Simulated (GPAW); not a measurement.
# SnO2 (R-3m): the Sn K absorption edge

What does one-electron theory with a core hole give for the Sn K edge of SnO2 (R-3m)?

Main program and level: GPAW 26.7.0; X-ray absorption from dipole matrix elements to empty bands, plane-wave PAW LDA.

## Step 1: Starting point

It takes space group R-3m (No. 166, trigonal). The conventional cell has a = 3.234 Å, b = 3.234 Å, c = 14.402 Å, α = 90.00°, β = 90.00°, γ = 120.00°. Nearest to Sn lie 6 O at 2.13 Å. Nearest to O lie 3 Sn at 2.13 Å. Farther neighbours and most contacts between anions are not listed.

## Step 2: The field without a hole

A plain self-consistent run shows whether there is a gap, which decides the set-up of the core-hole run.

scf.py

```python
import numpy as np
from ase import Atoms
from ase.parallel import parprint, paropen
from gpaw import GPAW, PW, FermiDirac, Mixer, MixerDif, setup_paths
from gpaw.test import gen
setup_paths.insert(0, '.')
gen('Sn', name='nch1s', xcname='LDA', corehole=(1, 0, 0), write_xml=True)
from gpaw.mpi import world
world.barrier()

atoms = Atoms('SnO2',
    cell=[[1.61709308, 0.93362912, 4.80059258],
     [-1.61709308, 0.93362912, 4.80059258],
     [0, -1.86725824, 4.80059258]],
    scaled_positions=[[0.5, 0.5, 0.5],
     [0.76283, 0.76283, 0.76283],
     [0.23717, 0.23717, 0.23717]],
    pbc=True)
atoms.calc = calc = GPAW(legacy_gpaw=True, mode=PW(500), xc='LDA', setups={0: 'nch1s'},
    kpts={'size': (9, 9, 9), 'gamma': True}, occupations=FermiDirac(0.05),
    charge=0, mixer=Mixer(0.1, 5, 50), maxiter=150,
    convergence={'density': 0.0001}, txt='scf.txt')
energy = atoms.get_potential_energy() + calc.get_reference_energy()
ef = calc.get_fermi_level()
out = dict(energy=energy, fermi=ef, forces=atoms.get_forces().tolist())
parprint(f'all-electron energy {energy:.4f} eV, Fermi level {ef:.4f} eV')
ev = np.array([[calc.get_eigenvalues(k, s) for k in range(len(calc.get_ibz_k_points()))] for s in range(calc.get_number_of_spins())])
out['homo'], out['lumo'], out['counts'] = ev[ev < ef].max(), ev[ev > ef].min(), sorted(set((ev < ef).sum((0, 2)).tolist()))
out['filled'] = (ev[:, 0] < ef).sum(1).tolist()
import json
with paropen('out.json', 'w') as f:
    json.dump(out, f)
```

Launch:

```console
$ OMP_NUM_THREADS=1 mpirun -n 4 gpaw python scf.py
```

Numbers of over 12 decimals in the logs are rounded to 6 here.

What it wrote:

```text
Input parameters:
  convergence: {density: 0.0001}
  kpts: {gamma: True,
         size: (9, 9, 9)}
  maxiter: 150
  mixer: {backend: pulay,
          beta: 0.1,
          method: separate,
          nmaxold: 5,
          weight: 50}
  mode: {ecut: 500.0,
         name: pw}
  occupations: {fixmagmom: False,
                name: fermi-dirac,
                width: 0.05}
  setups: {0: nch1s}

Initialize ...

[... PAW data sets ...]

Reference energy: -171921.402948  # eV

Spin-paired calculation

[... convergence settings ...]
Symmetries present (total): 4
  [... symmetry matrices ...]

729 k-points: 9 x 9 x 9 Monkhorst-Pack grid
205 k-points in the irreducible part of the Brillouin zone
       k-points in crystal coordinates                weights
   0:     0.00000000    0.00000000    0.00000000          1/729
   1:     0.00000000    0.00000000    0.11111111          2/729
   2:     0.00000000    0.00000000    0.22222222          2/729
   3:     0.00000000    0.00000000    0.33333333          2/729
   4:     0.00000000    0.00000000    0.44444444          2/729
   5:     0.11111111   -0.11111111    0.00000000          2/729
   6:     0.11111111   -0.11111111    0.11111111          4/729
   7:     0.11111111   -0.11111111    0.22222222          4/729
   8:     0.11111111   -0.11111111    0.33333333          4/729
   9:     0.11111111   -0.11111111    0.44444444          4/729
          ...
 204:     0.44444444    0.44444444    0.44444444          2/729

Wave functions: Plane wave expansion
  Cutoff energy: 500.000 eV
  Number of coefficients (min, max): 1085, 1116
  Pulay-stress correction: 0.000000 eV/Ang^3 (de/decut=0.000000)
  Using FFTW library
  Wavefunction extrapolation:
    Improved wavefunction reuse through dual PAW basis

Occupation numbers: Fermi-Dirac:
  width: 0.0500  # eV

Eigensolver
   Davidson(niter=2)

Densities:
  Coarse grid: 27*27*27 grid
  Fine grid: 54*54*54 grid
  Total Charge: 0.000000

Density mixing:
  Method: separate
  Backend: pulay
  Linear mixing parameter: 0.1
  old densities: 5
  Width of damping distribution: 1.1
  Damping of long wavelength oscillations: 50

[... Hamiltonian set-up ...]
Number of atoms: 3
Number of atomic orbitals: 17
Number of bands in calculation: 17
Number of valence electrons: 26
Bands to converge: occupied

... initialized

Initializing position-dependent things.

Density initialized from atomic densities
Creating initial wave functions:
  17 bands from LCAO basis set

       O

       Sn

       O

Atomic positions and initial magnetic moments

Positions:
   0 Sn     0.000000    0.000000    7.200889    ( 0.0000,  0.0000,  0.0000)
   1 O     -0.000000    0.000000   10.986108    ( 0.0000,  0.0000,  0.0000)
   2 O     -0.000000    0.000000    3.415670    ( 0.0000,  0.0000,  0.0000)

Unit cell:
           periodic     x           y           z      points  spacing
  1. axis:    yes    1.617093    0.933629    4.800593    27     0.1018
  2. axis:    yes   -1.617093    0.933629    4.800593    27     0.1018
  3. axis:    yes    0.000000   -1.867258    4.800593    27     0.1018

  Lengths:   5.150955   5.150955   5.150955
  Angles:   36.593718  36.593718  36.593718

Effective grid spacing dv^(1/3) = 0.1302

iter:   1   -22.852188
iter:   2   -21.584075   -0.71  -0.92
iter:   3   -20.428868   -0.62  -1.04
iter:   4   -20.401865   -1.87  -1.41
iter:   5   -20.355177   -2.46  -1.65
iter:   6   -20.354402   -3.31  -2.57
iter:   7   -20.354257c  -4.02  -2.64
iter:   8   -20.353572c  -4.16  -2.80
iter:   9   -20.353564c  -5.77  -3.45
iter:  10   -20.353575c  -5.18  -3.48
iter:  11   -20.353537c  -5.60  -3.46
iter:  12   -20.353537c  -7.26  -3.99
iter:  13   -20.353537c  -7.81c -4.13c

Converged after 13 iterations.

Dipole moment: (-0.000000, -0.000000, -0.000000) |e|*Ang

Energy contributions relative to reference atoms: (reference = -171921.402948)

Kinetic:        +17.495781
Potential:      -15.391306
External:        +0.000000
XC:             -22.207861
Entropy (-ST):   -0.000000
Local:           -0.250150
SIC:             +0.000000
--------------------------
Free energy:    -20.353537
Extrapolated:   -20.353537

Showing only first 2 kpts
 Kpt  Band  Eigenvalues  Occupancy
  0    11      2.00667    2.00000
  0    12      2.77114    2.00000
  0    13      4.65031    0.00000
  0    14      8.37476    0.00000

  1    11      2.13265    2.00000
  1    12      2.83817    2.00000
  1    13      5.39746    0.00000
  1    14      8.85758    0.00000

Fermi level: 3.89142

Gap: 1.760 eV
Transition (v -> c):
  (s=0, k=28, n=12, [0.22, -0.22, 0.00]) -> (s=0, k=0, n=13, [0.00, 0.00, 0.00])
Direct/indirect transitions are different
Direct gap: 1.879 eV
Transition at: (s=0, k=0, n=12, [0.00, 0.00, 0.00])

Forces in eV/Ang:
  0 Sn    0.00000    0.00000    0.00000
  1 O     0.00000    0.00000    0.79108
  2 O     0.00000   -0.00000   -0.79108
Scalar-relativistic atomic LDA calculation for Sn (Tin, Z=50)
Core hole in 1s state (1s occupation: 2.0)
750 radial gridpoints.
|------------------------------------------------|
|------------------------------------------------|
[... the atom generator's iteration count ...]

Energy contributions:
-------------------------
Kinetic:    +6433.602378
XC:          -159.347132
Potential: -12443.201828
-------------------------
Total:      -6168.946582

state      eigenvalue         ekin         rmax
-----------------------------------------------
1s^2.0 : -1063.730537  1353.317949        0.019
2s^2.0 :  -160.675785   281.234255        0.106
2p^6.0 :  -144.457695   266.941499        0.085
3s^2.0 :   -30.987638    80.007389        0.308
3p^6.0 :   -25.667637    74.293258        0.301
3d^10.0:   -17.408854    67.551481        0.251
4s^2.0 :    -4.906972    21.601013        0.745
4p^6.0 :    -3.291998    18.274761        0.788
4d^10.0:    -0.952163    12.016196        0.887
5s^2.0 :    -0.396843     2.800661        2.004
5p^2.0 :    -0.142200     1.472983        2.539
-----------------------------------------------
(units: Bohr and Hartree)

Generating PAW setup
Kinetic energy of the core from tauc = 6485.771847213579
Cutoffs:
rc(s)=2.270
rc(p)=2.400
rc(d)=2.240
rc(vbar)=2.250
rc(comp)=2.260
rc(nct)=2.400

Kinetic energy of the core states: 6304.893134
Charge: 0.0
Core electrons: 36.0
Valence electrons: 14.0
Pseudo-core charge: 0.328396
Shape function alpha=1.958
Pseudo-electron charge 6.835440
state    eigenvalue         norm
--------------------------------
5s(2) :    -0.396843     1.152734
*s    :     0.603157
5p(2) :    -0.142200     1.024228
*p    :     0.857800
4d(10):    -0.952163     0.215312
*d    :     0.047837
--------------------------------

Diagonalizing with gridspacing h=0.050

state   all-electron     PAW
-------------------------------
5s:      -0.396843    -0.397377
5p:      -0.142200    -0.142842
4d:      -0.952163    -0.953074
*f:                    0.066259
-------------------------------
all-electron energy -171941.7565 eV, Fermi level 3.8914 eV
```

The job ended after 34 s (4 MPI ranks of Arm Neoverse V2, shared host; peak memory 0.21 GiB).

The mesh shows a gap of 1.76 eV, so the hole is first treated in a charged cell, without the excited electron.

## Step 3: Spectrum without a core hole, Sn atom 1

This cheap baseline ignores the attraction of the hole: it shows the absorber's empty states as they are in the ground state. The data set with a hole of occupation 0 only carries the core orbital.

The absorber has 6 O at 2.13 Å (distorted octahedral, site symmetry -3m).

xas.py

```python
import numpy as np
from ase import Atoms
from ase.parallel import parprint, paropen
from gpaw import GPAW, PW, FermiDirac, Mixer, MixerDif, setup_paths
from gpaw.test import gen
setup_paths.insert(0, '.')
gen('Sn', name='nch1s', xcname='LDA', corehole=(1, 0, 0), write_xml=True)
from gpaw.mpi import world
world.barrier()

atoms = Atoms('SnO2',
    cell=[[1.61709308, 0.93362912, 4.80059258],
     [-1.61709308, 0.93362912, 4.80059258],
     [0, -1.86725824, 4.80059258]],
    scaled_positions=[[0.5, 0.5, 0.5],
     [0.76283, 0.76283, 0.76283],
     [0.23717, 0.23717, 0.23717]],
    pbc=True)
atoms.calc = calc = GPAW(legacy_gpaw=True, mode=PW(500), xc='LDA', setups={0: 'nch1s'},
    kpts={'size': (9, 9, 9), 'gamma': True}, occupations=FermiDirac(0.02),
    charge=0, mixer=Mixer(0.1, 5, 50), maxiter=150,
    convergence={'density': 0.0001}, txt='scf.txt')
energy = atoms.get_potential_energy() + calc.get_reference_energy()
ef = calc.get_fermi_level()
out = dict(energy=energy, fermi=ef, forces=atoms.get_forces().tolist())
parprint(f'all-electron energy {energy:.4f} eV, Fermi level {ef:.4f} eV')
ev = np.array([[calc.get_eigenvalues(k, s) for k in range(len(calc.get_ibz_k_points()))] for s in range(calc.get_number_of_spins())])
out['homo'], out['lumo'], out['counts'] = ev[ev < ef].max(), ev[ev > ef].min(), sorted(set((ev < ef).sum((0, 2)).tolist()))
out['filled'] = (ev[:, 0] < ef).sum(1).tolist()

from ase.units import Ha
from gpaw.xas import dipole_matrix_elements
nb = int(calc.get_number_of_electrons() / 2) + 29
top = nb
nscf = calc.fixed_density(kpts={'size': (7, 7, 7), 'gamma': True},
    convergence={'eigenstates': 1.0}, txt='nscf.txt')
nscf.diagonalize_full_hamiltonian(nbands=nb)
cell = atoms.cell.array
ops = [cell.T @ U.T @ np.linalg.inv(cell.T) for U in nscf.wfs.kd.symmetry.op_scc]
filled = [13]  # bands filled in the ground state, by spin
E = np.arange(-25, 34, 0.1)
fwhm = np.interp(E, [4, 25], [8.49, 8.49])
Y, X, zero, highest = 0, 0, 1e9, 1e9
for spin in range(nscf.get_number_of_spins()):
    wfs = nscf.wfs
    A = dipole_matrix_elements(wfs.setups[0])
    eps = np.zeros((wfs.kd.nibzkpts, nb))
    d = np.zeros((3, A.shape[1], wfs.kd.nibzkpts, nb), complex)
    for kpt in wfs.kpt_u:
        if kpt.s == spin and 0 in kpt.P_ani:
            eps[kpt.k] = kpt.eps_n * Ha
            d[:, :, kpt.k] = (kpt.weight * wfs.nspins / 2) ** 0.5 * np.inner(A, kpt.P_ani[0])
    world.sum(eps)
    world.sum(d)
    T = np.einsum('amkn,bmkn->abkn', d, d.conj()).real
    T = sum(np.einsum('ai,ijkn,bj->abkn', R, T, R) for R in ops) / len(ops)
    empty = np.ones_like(eps, bool) & (np.arange(nb) >= filled[spin])
    zero, highest = min(zero, eps[empty].min()), min(highest, eps[:, top - 1].min())
    lines = [(eps, T, empty)] if spin == 0 else lines + [(eps, T, empty)]
for eps, T, empty in lines:
    f = np.einsum('aakn->akn', T).reshape(3, -1)
    x = eps.ravel() - zero
    w = np.interp(x, E, fwhm) / 2.35482
    g = np.exp(-0.5 * ((E[:, None] - x) / w) ** 2) / (w * (2 * np.pi) ** 0.5)
    Y = Y + (f * empty.ravel()) @ g.T
    X = X + (f * ~empty.ravel()) @ g.T
out.update(E=E.round(2).tolist(), xas=Y.tolist(), xes=X.tolist(), zero=zero, valid=highest - zero, nk=len(eps), nb=nb)
for i in range(0, len(E), 10):
    parprint(f'{E[i]:7.2f}', *(f'{v:10.3e}' for v in Y[:, i]))
import json
with paropen('out.json', 'w') as f:
    json.dump(out, f)
```

Launch:

```console
$ OMP_NUM_THREADS=1 mpirun -n 4 gpaw python xas.py
```

What it wrote:

```text
Input parameters:
  convergence: {density: 0.0001}
  kpts: {gamma: True,
         size: (9, 9, 9)}
  maxiter: 150
  mixer: {backend: pulay,
          beta: 0.1,
          method: separate,
          nmaxold: 5,
          weight: 50}
  mode: {ecut: 500.0,
         name: pw}
  occupations: {fixmagmom: False,
                name: fermi-dirac,
                width: 0.02}
  setups: {0: nch1s}

Initialize ...

[...]
*d    :     0.047837
--------------------------------

Diagonalizing with gridspacing h=0.050

state   all-electron     PAW
-------------------------------
5s:      -0.396843    -0.397377
5p:      -0.142200    -0.142842
4d:      -0.952163    -0.953074
*f:                    0.066259
-------------------------------
all-electron energy -171941.7565 eV, Fermi level 3.5915 eV
[...]
32.00  8.427e-09  8.426e-09  1.323e-08
  33.00  8.064e-09  8.061e-09  1.228e-08
[key lines of the parts left out:]
Converged after 13 iterations.
Dipole moment: (-0.000000, -0.000000, -0.000000) |e|*Ang
Free energy:    -20.353537
Fermi level: 3.59154
```

The job ended after 2.1 min (4 MPI ranks; peak memory 0.4 GiB; 8.2 min of CPU time).

The Sn K spectrum, Sn atom 1, no core hole (energy from the lowest empty level; intensity scaled to a mean of 1 over the first 20 eV; polarised curves are means over the symmetry-equivalent atoms):

```
E (eV)  isotropic  ε ⊥ c  ε ∥ c
 -2.00       0.06   0.04   0.12
 -1.25       0.10   0.06   0.18
 -0.50       0.15   0.09   0.26
  0.25       0.21   0.14   0.35
  1.00       0.30   0.21   0.47
  1.75       0.40   0.29   0.61
  2.50       0.52   0.40   0.76
  3.25       0.66   0.53   0.91
  4.00       0.81   0.69   1.06
  4.75       0.97   0.86   1.19
  5.50       1.12   1.04   1.29
  6.25       1.26   1.21   1.36
  7.00       1.39   1.38   1.40
  7.75       1.48   1.52   1.40
  8.50       1.54   1.62   1.37
  9.25       1.56   1.67   1.32
 10.00       1.54   1.68   1.26
 10.75       1.48   1.63   1.19
 11.50       1.40   1.54   1.12
 12.25       1.30   1.43   1.06
 13.00       1.20   1.29   1.00
 13.75       1.09   1.16   0.96
 14.50       0.99   1.03   0.91
 15.25       0.91   0.92   0.88
 16.00       0.84   0.84   0.85
 16.75       0.79   0.78   0.81
 17.50       0.75   0.74   0.78
 18.25       0.73   0.72   0.75
 19.00       0.72   0.72   0.72
 19.75       0.72   0.73   0.69
 20.50       0.72   0.74   0.67
 21.25       0.72   0.75   0.65
 22.00       0.71   0.75   0.64
 22.75       0.71   0.75   0.63
 23.50       0.70   0.73   0.63
 24.25       0.68   0.71   0.63
 25.00       0.67   0.68   0.64
 25.75       0.65   0.64   0.65
 26.50       0.62   0.60   0.66
 27.25       0.60   0.56   0.68
 28.00       0.58   0.52   0.69
 28.75       0.56   0.49   0.69
 29.50       0.54   0.46   0.69
 30.25       0.52   0.43   0.68
 31.00       0.50   0.41   0.66
 31.75       0.48   0.40   0.63
```

Main maxima below 30 eV (height): 9.2 eV (1.56). A K edge sees empty p states on the absorber.

The same matrix elements for filled bands give the Sn K emission of Sn atom 1 (ground-state approximation; energy from the lowest empty level, largest value 1):

```
E (eV)  emission
-24.00      0.03
-23.25      0.05
-22.50      0.06
-21.75      0.07
-21.00      0.09
-20.25      0.10
-19.50      0.11
-18.75      0.12
-18.00      0.12
-17.25      0.12
-16.50      0.12
-15.75      0.11
-15.00      0.11
-14.25      0.11
-13.50      0.12
-12.75      0.14
-12.00      0.18
-11.25      0.24
-10.50      0.31
 -9.75      0.41
 -9.00      0.52
 -8.25      0.64
 -7.50      0.75
 -6.75      0.86
 -6.00      0.94
 -5.25      0.99
 -4.50      1.00
 -3.75      0.97
 -3.00      0.91
 -2.25      0.81
 -1.50      0.70
 -0.75      0.58
  0.00      0.46
  0.75      0.35
  1.50      0.26
  2.25      0.18
  3.00      0.12
```

Emission maxima: -4.6 eV (1.00).

## Step 4: Supercell without a hole, the energy reference

The photon energy needs a difference of total energies, so the cell and mesh of the coming hole run are first run without a hole.

scf.py: that of step 2 with these lines changed.

```diff
@@ -10,12 +10,30 @@
 
-atoms = Atoms('SnO2',
-    cell=[[1.61709308, 0.93362912, 4.80059258],
-     [-1.61709308, 0.93362912, 4.80059258],
-     [0, -1.86725824, 4.80059258]],
+atoms = Atoms('Sn7O14',
+    cell=[[4.85127923, -0.93362912, -4.80059258],
+     [-3.23418615, -3.73451649, -4.80059258],
+     [-1.61709308, 4.66814561, -4.80059258]],
     scaled_positions=[[0.5, 0.5, 0.5],
+     [0.64285714, 0.07142857, 0.78571429],
+     [0.07142857, 0.78571429, 0.64285714],
+     [0.78571429, 0.64285714, 0.07142857],
+     [0.21428571, 0.35714286, 0.92857143],
+     [0.92857143, 0.21428571, 0.35714286],
+     [0.35714286, 0.92857143, 0.21428571],
+     [0.23717, 0.23717, 0.23717],
+     [0.38002714, 0.80859857, 0.52288429],
+     [0.80859857, 0.52288429, 0.38002714],
+     [0.52288429, 0.38002714, 0.80859857],
+     [0.95145571, 0.09431286, 0.66574143],
+     [0.66574143, 0.95145571, 0.09431286],
+     [0.09431286, 0.66574143, 0.95145571],
      [0.76283, 0.76283, 0.76283],
-     [0.23717, 0.23717, 0.23717]],
+     [0.90568714, 0.33425857, 0.04854429],
+     [0.33425857, 0.04854429, 0.90568714],
+     [0.04854429, 0.90568714, 0.33425857],
+     [0.47711571, 0.61997286, 0.19140143],
+     [0.19140143, 0.47711571, 0.61997286],
+     [0.61997286, 0.19140143, 0.47711571]],
     pbc=True)
 atoms.calc = calc = GPAW(legacy_gpaw=True, mode=PW(500), xc='LDA', setups={0: 'nch1s'},
-    kpts={'size': (9, 9, 9), 'gamma': True}, occupations=FermiDirac(0.05),
+    kpts={'size': (3, 3, 3), 'gamma': True}, occupations=FermiDirac(0.02),
     charge=0, mixer=Mixer(0.1, 5, 50), maxiter=150,
```

Launch:

```console
$ OMP_NUM_THREADS=1 mpirun -n 4 gpaw python scf.py
```

What it wrote:

```text
Input parameters:
  convergence: {density: 0.0001}
  kpts: {gamma: True,
         size: (3, 3, 3)}
  maxiter: 150
  mixer: {backend: pulay,
          beta: 0.1,
          method: separate,
          nmaxold: 5,
          weight: 50}
  mode: {ecut: 500.0,
         name: pw}
  occupations: {fixmagmom: False,
                name: fermi-dirac,
                width: 0.02}
  setups: {0: nch1s}

Initialize ...

[...]
*s    :     0.603157
5p(2) :    -0.142200     1.024228
*p    :     0.857800
4d(10):    -0.952163     0.215312
*d    :     0.047837
--------------------------------

Diagonalizing with gridspacing h=0.050

state   all-electron     PAW
-------------------------------
5s:      -0.396843    -0.397377
5p:      -0.142200    -0.142842
4d:      -0.952163    -0.953074
*f:                    0.066259
-------------------------------
all-electron energy -1203592.3031 eV, Fermi level 3.4323 eV
[key lines of the parts left out:]
Converged after 16 iterations.
Dipole moment: (-0.000000, 0.000000, 0.000000) |e|*Ang
Free energy:   -142.482496
Fermi level: 3.43226
```

The job ended after 1.7 min (4 MPI ranks; peak memory 0.42 GiB; 6.9 min of CPU time).

Reference energy: -1203592.303 eV with the cores included.

(Continued in part 2 of 3.)

[Banner, clock and machine lines of the logs are left out without a mark of their own.]

[Logs are printed without paths, hosts, clocks, repeated set-up lines and the standing remarks that a program may print on its own settings, such as how far it seeks lower states.]

[Hosts, paths, dates, database ids (printed as entryN), source tags and the programs' standing remarks are cut or masked in the printed files.]

[Lists of maxima count a maximum above −3 eV only where it reaches 4 % of the highest in the window and stands out from its surroundings by 2 % of it (1.5 % where it reaches 55 %); shoulders and weaker maxima are passed over, and of the rest the first, up to two pre-edge ones and the few strongest are named.]
